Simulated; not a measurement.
# Simulated STM of Cr monolayer on Nb(110), started ferromagnetic, part 3 of 3

Aim: Tersoff-Hamann images and vacuum spectra of Cr monolayer on Nb(110), started ferromagnetic.

Plane-wave DFT, PBE, built-in PAW (the session's first sound run).

So far, work function, upper face (eV): step 2 (relaxation) 3.59.

In doubt: warnings of the run leave room for a lower electronic state (step 3), so energies may not be the lowest and differences between runs may mislead.

## (3) Images and spectra (continued)

Level of this step: plane-wave DFT, PBE, built-in PAW; Tersoff-Hamann images.

States from -0.1 to 0 eV. Planar mean of the window's density against height over the top atom:

| height over the top atom (Å) | planar mean of the window's density (e/Å³) |
| --- | --- |
| 1.50 | 0.00111 |
| 1.75 | 7.0e-4 |
| 2.00 | 4.3e-4 |
| 2.25 | 2.6e-4 |
| 2.50 | 1.5e-4 |
| 2.75 | 9.1e-5 |
| 3.00 | 5.4e-5 |
| 3.25 | 3.2e-5 |
| 3.50 | 1.9e-5 |
| 3.75 | 1.1e-5 |
| 4.00 | 6.3e-6 |
| 4.25 | 3.7e-6 |
| 4.50 | 2.1e-6 |
| 4.75 | 1.2e-6 |
| 5.00 | 7.1e-7 |
| 5.25 | 4.1e-7 |
| 5.50 | 2.4e-7 |
| 5.75 | 1.4e-7 |
| 6.00 | 7.9e-8 |
| 6.25 | 4.5e-8 |
| 6.50 | 2.6e-8 |
| 6.75 | 1.5e-8 |
| 7.00 | 8.9e-9 |

Projected DOS per atom over height of the atomic layer and energy from the Fermi level. Layers: Nb2 Nb2 Nb2 Nb2 Cr2 from below.

Ten even steps from '0' (0.07 states/eV) to '9' (2.31 states/eV), each cell a mean:
```
76563
65555
54449
42225
52224
42124
31227
52349
65548
95645
75657
65647
89768
33449
34346
67464
46464
23452
01131
00000
00000
00000
```
Columns: height of the atomic layer (Å) from 8.5 to 17.5 (not evenly spaced); rows upwards: energy from the Fermi level (eV) from -4.97 to 3.08.

Site moment by atom:

| atom | site moment (μB) |
| --- | --- |
| Nb1 | -0.01 |
| Nb2 | -0.01 |
| Nb3 | -0.02 |
| Nb4 | -0.02 |
| Nb5 | 0.01 |
| Nb6 | 0.01 |
| Nb7 | -0.27 |
| Nb8 | -0.27 |
| Cr9 | 2.71 |
| Cr10 | 2.71 |

Spin density in the ca plane at fractional y = 0.000, with atoms of Nb and Cr within 0.2 Å of it.

Values in e/Å³, 7 rows by 16 columns, each cell a mean:
```
 0.0  0.0  0.0  0.0  0.0  0.0  0.0  0.0  0.5  1.1  0.1  0.0  0.0  0.0  0.0  0.0
 0.0  0.0  0.0  0.0  0.0  0.0  0.0  0.0  0.0  0.1  0.0  0.0  0.0  0.0  0.0  0.0
 0.0  0.0  0.0  0.0  0.0  0.0  0.0  0.0  0.0  0.0  0.0  0.0  0.0  0.0  0.0  0.0
 0.0  0.0  0.0  0.0  0.0  0.0  0.0 -0.1  0.0  0.0  0.0  0.0  0.0  0.0  0.0  0.0
 0.0  0.0  0.0  0.0  0.0  0.0  0.0  0.0  0.0  0.0  0.0  0.0  0.0  0.0  0.0  0.0
 0.0  0.0  0.0  0.0  0.0  0.0  0.0  0.0  0.1  0.2  0.0  0.0  0.0  0.0  0.0  0.0
 0.0  0.0  0.0  0.0  0.0  0.0  0.0  0.0  0.8  1.7  0.1  0.0  0.0  0.0  0.0  0.0
```
Columns run along c (16.0 Å, from fractional 0.33 to 0.94 of the cell), rows up along a (4.7 Å). Atoms in or near the plane, at fractional coordinates: Nb at (0.41, 0.50), Nb at (0.50, 0.00), Nb at (0.59, 0.50), Cr at (0.67, 0.00).

Band density in the ca plane at fractional y = 0.000, with atoms of Nb and Cr within 0.2 Å of it.

Ten steps, logarithmic in the rise over the least value, from '0' (0.00 Å⁻³) to '9' (0.20 Å⁻³), each cell a mean:
```
55432222222345432222223689742100000000000000
44221122222234312222212366531100000000000000
32111122222223222222211233211000000000000000
22111233222222222233311112110000000000000000
22222354332222222234421111110000000000000000
22224554443222222234432111111000000000000000
22223454432222222234431111110000000000000000
22221244222222222234421111110000000000000000
22111123222222222223211122211000000000000000
33211122222233212222211245321000000000000000
44322222222244322222212578632100000000000000
55432222223344542222223699853100000000000000
```
Columns run along c (16.0 Å, from fractional 0.33 to 0.94 of the cell), rows up along a (4.7 Å). Atoms in or near the plane, at fractional coordinates: Nb at (0.41, 0.50), Nb at (0.50, 0.00), Nb at (0.59, 0.50), Cr at (0.67, 0.00).

Band density in the ca plane at fractional y = 0.000, with atoms of Nb and Cr within 0.2 Å of it.

Ten steps, logarithmic in the rise over the least value, from '0' (0.00 × 1e-1 Å⁻³) to '9' (8.68 × 1e-1 Å⁻³), each cell a mean:
```
55532222233455433222113689742100000000000000
54322222222245322222112456532100000000000000
33221223322234322222211233211000000000000000
32211233222333322233321111110000000000000000
22222454333332222234431111110000000000000000
22224555543322222344442111110000000000000000
22223455433332222334442111110000000000000000
32222344223333322234421111110000000000000000
32211233322233322233211122211000000000000000
43222222222234322222211244321000000000000000
55432222222345422222112577642100000000000000
55543222233455543222123699853100000000000000
```
Columns run along c (16.0 Å, from fractional 0.33 to 0.94 of the cell), rows up along a (4.7 Å). Atoms in or near the plane, at fractional coordinates: Nb at (0.41, 0.50), Nb at (0.50, 0.00), Nb at (0.59, 0.50), Cr at (0.67, 0.00).

By hand: a state at energy E under a flat barrier decays with κ = 0.512 √(barrier in eV) Å⁻¹. For the window at +0.1 V the mean barrier is 3.56 − (+0.05) = 3.51 eV, so κ = 0.96 Å⁻¹ for states at the zone centre; the fit gives 0.98 Å⁻¹. It is larger, as for states with momentum along the surface, which decay faster.

Over the biases and setpoints the corrugation runs from 0.0026 to 0.11 Å.

## (4) Varying the input

A run with a changed input: it repeats the earlier run that gave the images with kpoints.mp_grid.grid from [14, 18, 1] to [3, 5, 1]; its output block differs too.

Contents of input.yaml:

```yaml
crystal:
  lattice:
    - [4.6669047558, 0.0, 0.0]
    - [0.0, 3.3, 0.0]
    - [0.0, 0.0, 26.1203839893]
  atoms:
    - { symbol: Nb, position: [0.0, 0.0, 0.3254163493] }
    - { symbol: Nb, position: [0.5, 0.5, 0.3254163493] }
    - { symbol: Nb, position: [0.0, 0.5, 0.4147508851] }
    - { symbol: Nb, position: [0.5, 0.0, 0.4147508851] }
    - { symbol: Nb, position: [0.0, 0.0, 0.5045963118] }
    - { symbol: Nb, position: [0.5, 0.5, 0.5045963118] }
    - { symbol: Nb, position: [0.0, 0.5, 0.5947728568] }
    - { symbol: Nb, position: [0.5, 0.0, 0.5947728568] }
    - { symbol: Cr, position: [0.0, 0.0, 0.6714603658], spin: 3.0 }
    - { symbol: Cr, position: [0.5, 0.5, 0.6714603658], spin: 3.0 }
magnetization:
  spin_polarized: true
kpoints:
  mp_grid: { grid: [3, 5, 1] }
hamiltonian:
  xc: pbe
scf:
  occupations: { method: fermi_dirac, width: 0.05 }
  convergence: { dr2_threshold: 1.0e-09 }
  n_extra_bands: 22
efield:
  axis: 3
  dipole_correction: true
  ramp_position: 0.97
  ramp_width: 0.06
output:
  band_densities: [{ e_range: [-0.5, 0] }, { e_range: [0, 0.5] }]
  write_potential: true
  write_density: true
  volumetric_format: npy
```

On the command line:

```sh
$ dft run input.yaml --threads 4 --pin off --max-ram 6144MiB --backend cpu --events-out ev --progress --plain --runs-dir out
```

Numbers of over 12 decimals in the logs are rounded to 6 here.

Log:

```text
[...]
Crystal: 10 atoms, lattice volume = 402.274 Å³
Basis set: ecut = 420 eV, 7915 PW (Γ)
Bands: 88, of which v1, the nominal top of the filled ones, is band 66 counted from 1 (65 counted from 0)
Symmetry: 8 space group operations
k-points: 6 of 15
[...]
Starting moments: Σ|m| = 6 μB on 2 of 10 sites
[...]
SCF iter   1: F=—  HF=-43176.658257 eV  |F-HF|=—  |Δ(HF+E_count)|=         —  Δρ=6.11e-2 (↑6.11e-2 ↓2.98e-2)  dr2=1.53e2  dr2_m=2.37e0  M=2.889 μB ∫|m|=4.158 μB  β_m=0.58  ethr=3.10e-3  p=-0.000 e·Å  D=-4.60e-8 V/Å  ΔV_dip=0.00 eV  dr2_dipole=5.61e0  V_vac-E_F(+/−)=6.81/6.81 eV  ⟨swp⟩=9.0  Hψ=5140  notcnv=0  defer=1
[...]
SCF iter  21: F=-43168.127318 eV  HF=-43168.127318 eV  |F-HF|=1.46e-11  |Δ(HF+E_count)|=  4.37e-11  Δρ=4.35e-8 (↑4.35e-8 ↓4.22e-8)  dr2=4.79e-11  dr2_m=2.31e-12  M=1.014 μB ∫|m|=2.014 μB  ethr=1.00e-12  p=0.034 e·Å  D=1.52e-2 V/Å  ΔV_dip=-0.40 eV  dr2_dipole=3.86e-13  V_vac-E_F(+/−)=4.20/4.60 eV  ⟨swp⟩=11.8  Hψ=4586  notcnv=0
SCF 1 converged in 21 iterations: F = -43168.127318 eV  dr2 = 4.79e-11
[...]
Symmetry: 4 space group operations
[...]
SCF iter  13: F=-43168.771552 eV  HF=-43168.771552 eV  |F-HF|=0.00e0  |Δ(HF+E_count)|=    0.00e0  Δρ=1.18e-8 (↑1.06e-8 ↓1.18e-8)  dr2=3.27e-11  dr2_m=1.45e-14  M=0.000 μB ∫|m|=7.163 μB  ethr=1.00e-12  p=0.060 e·Å  D=2.72e-2 V/Å  ΔV_dip=-0.71 eV  dr2_dipole=1.57e-11  V_vac-E_F(+/−)=3.84/4.55 eV  ⟨swp⟩=1.0  Hψ=2160  notcnv=0
SCF 2 converged in 13 iterations: F = -43168.771552 eV  dr2 = 3.27e-11
[...]
SCF iter   2: F=-43168.771552 eV  HF=-43168.771552 eV  |F-HF|=1.16e-10  |Δ(HF+E_count)|=  5.82e-11  Δρ=7.34e-9 (↑7.34e-9 ↓7.29e-9)  dr2=1.33e-11  dr2_m=2.06e-14  M=0.000 μB ∫|m|=7.163 μB  ethr=1.00e-12  p=0.060 e·Å  D=2.72e-2 V/Å  ΔV_dip=-0.71 eV  dr2_dipole=6.09e-12  V_vac-E_F(+/−)=3.84/4.55 eV  ⟨swp⟩=11.2  Hψ=2865  notcnv=0
SCF 3 converged in 2 iterations: F = -43168.771552 eV  dr2 = 1.33e-11
WARN: the starting moments were not kept: 1 of 2 ended reversed and 1 kept their direction, counting a site from 0.1 of the cell's largest site moment. The largest reversed, site 8 (counted from 0, in the order of the report's site_moments_mub), started with +3.0 μB and closes at -2.7e0 μB in its sphere. The net magnetisation is 2.6e-8 μB in size, at most 0.1 of the 6 μB that the starting moments add up to as vectors [...]
[...]
SCF converged after 2 iterations
Magnetization: 0.0000 μB (66.0000 up, 66.0000 down)
Absolute magnetization: 7.1632 μB (∫|ρ↑−ρ↓|, with the PAW one-centre terms)
[...]
Per-site moments (μB) at R_I (Å): [(-0.032971, 1.178877), (0.032971, 1.178877), (-0.045190, 1.178877), (0.045190, 1.178877), (0.062403, 1.178877), (-0.062403, 1.178877), (0.259264, 1.070510), (-0.259264, 1.070510), (-2.704763, 1.070510), (2.704763, 1.070510)]
Free energy (F): -43168.771552 eV
[...]
Internal energy: -43168.679858 eV  (E = F + TS)
E sigma→0 (E₀):  -43168.725705 eV
Entropy (-TS):   -0.091694 eV (-9.169 meV/atom)
Fermi energy:    5.220419 eV
Dipole field:    D = 0.027170 V/Å  (p = 0.060402 e·Å, saw-weighted, corrected)
Work function:   Φ+ = 3.8426 eV   Φ− = 4.5522 eV
[...]
--- Band table (eV; the first three rows and the last of 12) ---
  k-point 0 ↑: bands = [... 62 lower, 5.0690, 5.2123, 5.2794, 5.3518, 5.9482, 6.0674, 6.1254, 6.3036, ... 18 higher]
  k-point 1 ↑: bands = [... 62 lower, 4.7299, 4.7606, 5.1197, 5.1430, 5.3855, 5.6613, 5.7071, 6.0616, ... 18 higher]
  k-point 2 ↑: bands = [... 62 lower, 4.5730, 4.6199, 4.6753, 5.0171, 5.0767, 5.1353, 5.3753, 5.5972, ... 18 higher]
  k-point 5 ↓: bands = [... 62 lower, 4.7741, 4.9714, 5.1124, 5.3766, 5.4759, 5.6501, 5.9220, 6.1865, ... 18 higher]
--- Band densities, each state counted as filled ---
  window                                       electrons  max residual (eV)  cut levels
  e_range: [-0.5, 0]                 4.066667 + 4.066667             9.3e-7           0
  e_range: [0, 0.5]                  2.933333 + 2.933333             9.2e-7           0
```

Elapsed: 94 s, on 4 threads of Intel Xeon Platinum 8375C at 2.90GHz (Ice Lake), shared host; peak memory 1.5 GiB; 6 min of CPU time.

| quantity | this run | earlier run | difference |
| --- | --- | --- | --- |
| work function, upper face (eV) | 3.843 | 3.557 | 0.29 |
| work function, lower face (eV) | 4.552 | 4.545 | 0.0069 |
| dipole along the normal (e·Å) | 0.06040 | 0.08411 | -0.024 |
| total moment (μB) | 2.69e-8 | 5.513 | -5.5 |
| decay constant at -0.5 V (Å⁻¹) | 1.120 | 1.034 | 0.086 |
| corrugation at -0.5 V, setpoint from 3 Å (Å) | 0.08463 | 0.1145 | -0.030 |
| corrugation at -0.5 V, setpoint from 3 Å, polarised tip (Å) | 0.1765 | 0.1561 | 0.020 |
| decay constant at +0.5 V (Å⁻¹) | 1.016 | 0.9435 | 0.072 |
| corrugation at +0.5 V, setpoint from 3 Å (Å) | 0.05073 | 0.008989 | 0.042 |

What moves beyond 0.01 in its unit (for the dipole 0.5 % and 5e-5 e·Å, for corrugations under 0.1 Å a tenth of their size): total moment (-5.51 μB), dipole along the normal (-0.0237 e·Å), work function, upper face (+0.285 eV), corrugation at +0.5 V, setpoint from 3 Å (+0.0417 Å) and decay constant at -0.5 V (+0.0859 Å⁻¹), among others.

The change shows in the results, which are not taken further.

## (5) The same run with other settings

An input spoilt on purpose, to show how the run answers: it repeats the earlier run that gave the images with crystal.atoms[0].symbol from Nb to NBx, and scf.max_iter set to 60; its output block differs too.

Edit input.yaml of step 4 so:

```diff
@@ -6,3 +6,3 @@
   atoms:
-    - { symbol: Nb, position: [0.0, 0.0, 0.3254163493] }
+    - { symbol: NBx, position: [0.0, 0.0, 0.3254163493] }
     - { symbol: Nb, position: [0.5, 0.5, 0.3254163493] }
@@ -19,3 +19,3 @@
 kpoints:
-  mp_grid: { grid: [3, 5, 1] }
+  mp_grid: { grid: [14, 18, 1] }
 hamiltonian:
@@ -26,2 +26,3 @@
   n_extra_bands: 22
+  max_iter: 60
 efield:
```

Log:

```text
Error: YAML parse error: error: line 7 column 17: `NBx` is not an element symbol (H … Og, case-exact)
 --> <input>:7:17
  |
5 |     - [0.0, 0.0, 26.1203839893]
6 |   atoms:
7 |     - { symbol: NBx, position: [0.0, 0.0, 0.3254163493] }
  |                 ^ `NBx` is not an element symbol (H … Og, case-exact)
8 |     - { symbol: Nb, position: [0.5, 0.5, 0.3254163493] }
9 |     - { symbol: Nb, position: [0.0, 0.5, 0.4147508851] }
  |
```

Elapsed: 0.02 s, on 4 threads; peak memory 0.028 GiB.

The input was rejected at the start.

The program's message: “Error: YAML parse error: error: line 7 column 17: `NBx` is not an element symbol (H … Og, case-exact)”

The fault put into the input: an unknown element.

## (6) Summary of results

| Property | Result |
| --- | --- |
| work function | 3.56 eV |
| filled states, sample bias -0.1 V, setpoint the mean density at 3 Å | corrugation 0.10 Å, highest over Cr |
| filled states, sample bias -0.1 V, setpoint the mean density at 5 Å | corrugation 0.012 Å, highest over Cr |
| filled states, sample bias -0.5 V, setpoint the mean density at 3 Å | corrugation 0.11 Å, highest over Cr |
| filled states, sample bias -0.5 V, setpoint the mean density at 5 Å | corrugation 0.012 Å, highest over Cr |
| filled states, sample bias -1 V, setpoint the mean density at 3 Å | corrugation 0.083 Å, highest over Cr |
| filled states, sample bias -1 V, setpoint the mean density at 5 Å | corrugation 0.0082 Å, too flat to name a site |
| empty states, sample bias +0.1 V, setpoint the mean density at 3 Å | corrugation 0.086 Å, highest over Cr |
| empty states, sample bias +0.1 V, setpoint the mean density at 5 Å | corrugation 0.0086 Å, too flat to name a site |
| empty states, sample bias +0.5 V, setpoint the mean density at 3 Å | corrugation 0.0090 Å, too flat to name a site |
| empty states, sample bias +0.5 V, setpoint the mean density at 5 Å | corrugation 0.0026 Å, too flat to name a site |
| empty states, sample bias +1 V, setpoint the mean density at 3 Å | corrugation 0.010 Å, highest over Nb |
| empty states, sample bias +1 V, setpoint the mean density at 5 Å | corrugation 0.0030 Å, too flat to name a site |

The bright spots lie over Cr in the filled states and over Cr or, by bias and height, over Nb in the empty states, with corrugations from 0.0026 to 0.11 Å. Between 3 and 5 Å the density falls as exp(−2κz) with κ from 0.90 to 1.08 Å⁻¹, so the current drops by a factor of 6.1 to 8.8 per ångström. A spin-polarised tip changes the corrugation; over all biases run the largest change is from 0.11 to 0.16 Å. Windows of 0.1 eV or less hold few states of the mesh, so their images are sensitive to sampling. The Tersoff-Hamann model takes an s-wave tip and leaves out forces between tip and sample. The in-plane cell was held at the value typed in, not relaxed. The program found another magnetic order that lies lower in at least one run, so the order shown is not the ground state. Spin-orbit coupling is left out. The program flags that a lower electronic or magnetic state may exist in some of these runs, so differences between them are in doubt.

[Logs are printed without paths, hosts, clocks, repeated set-up lines and the standing remarks that a program may print on its own settings, such as how far it seeks lower states.]

[Hosts, paths, dates, database ids (printed as entryN), source tags and the programs' standing remarks are cut or masked in the printed files.]
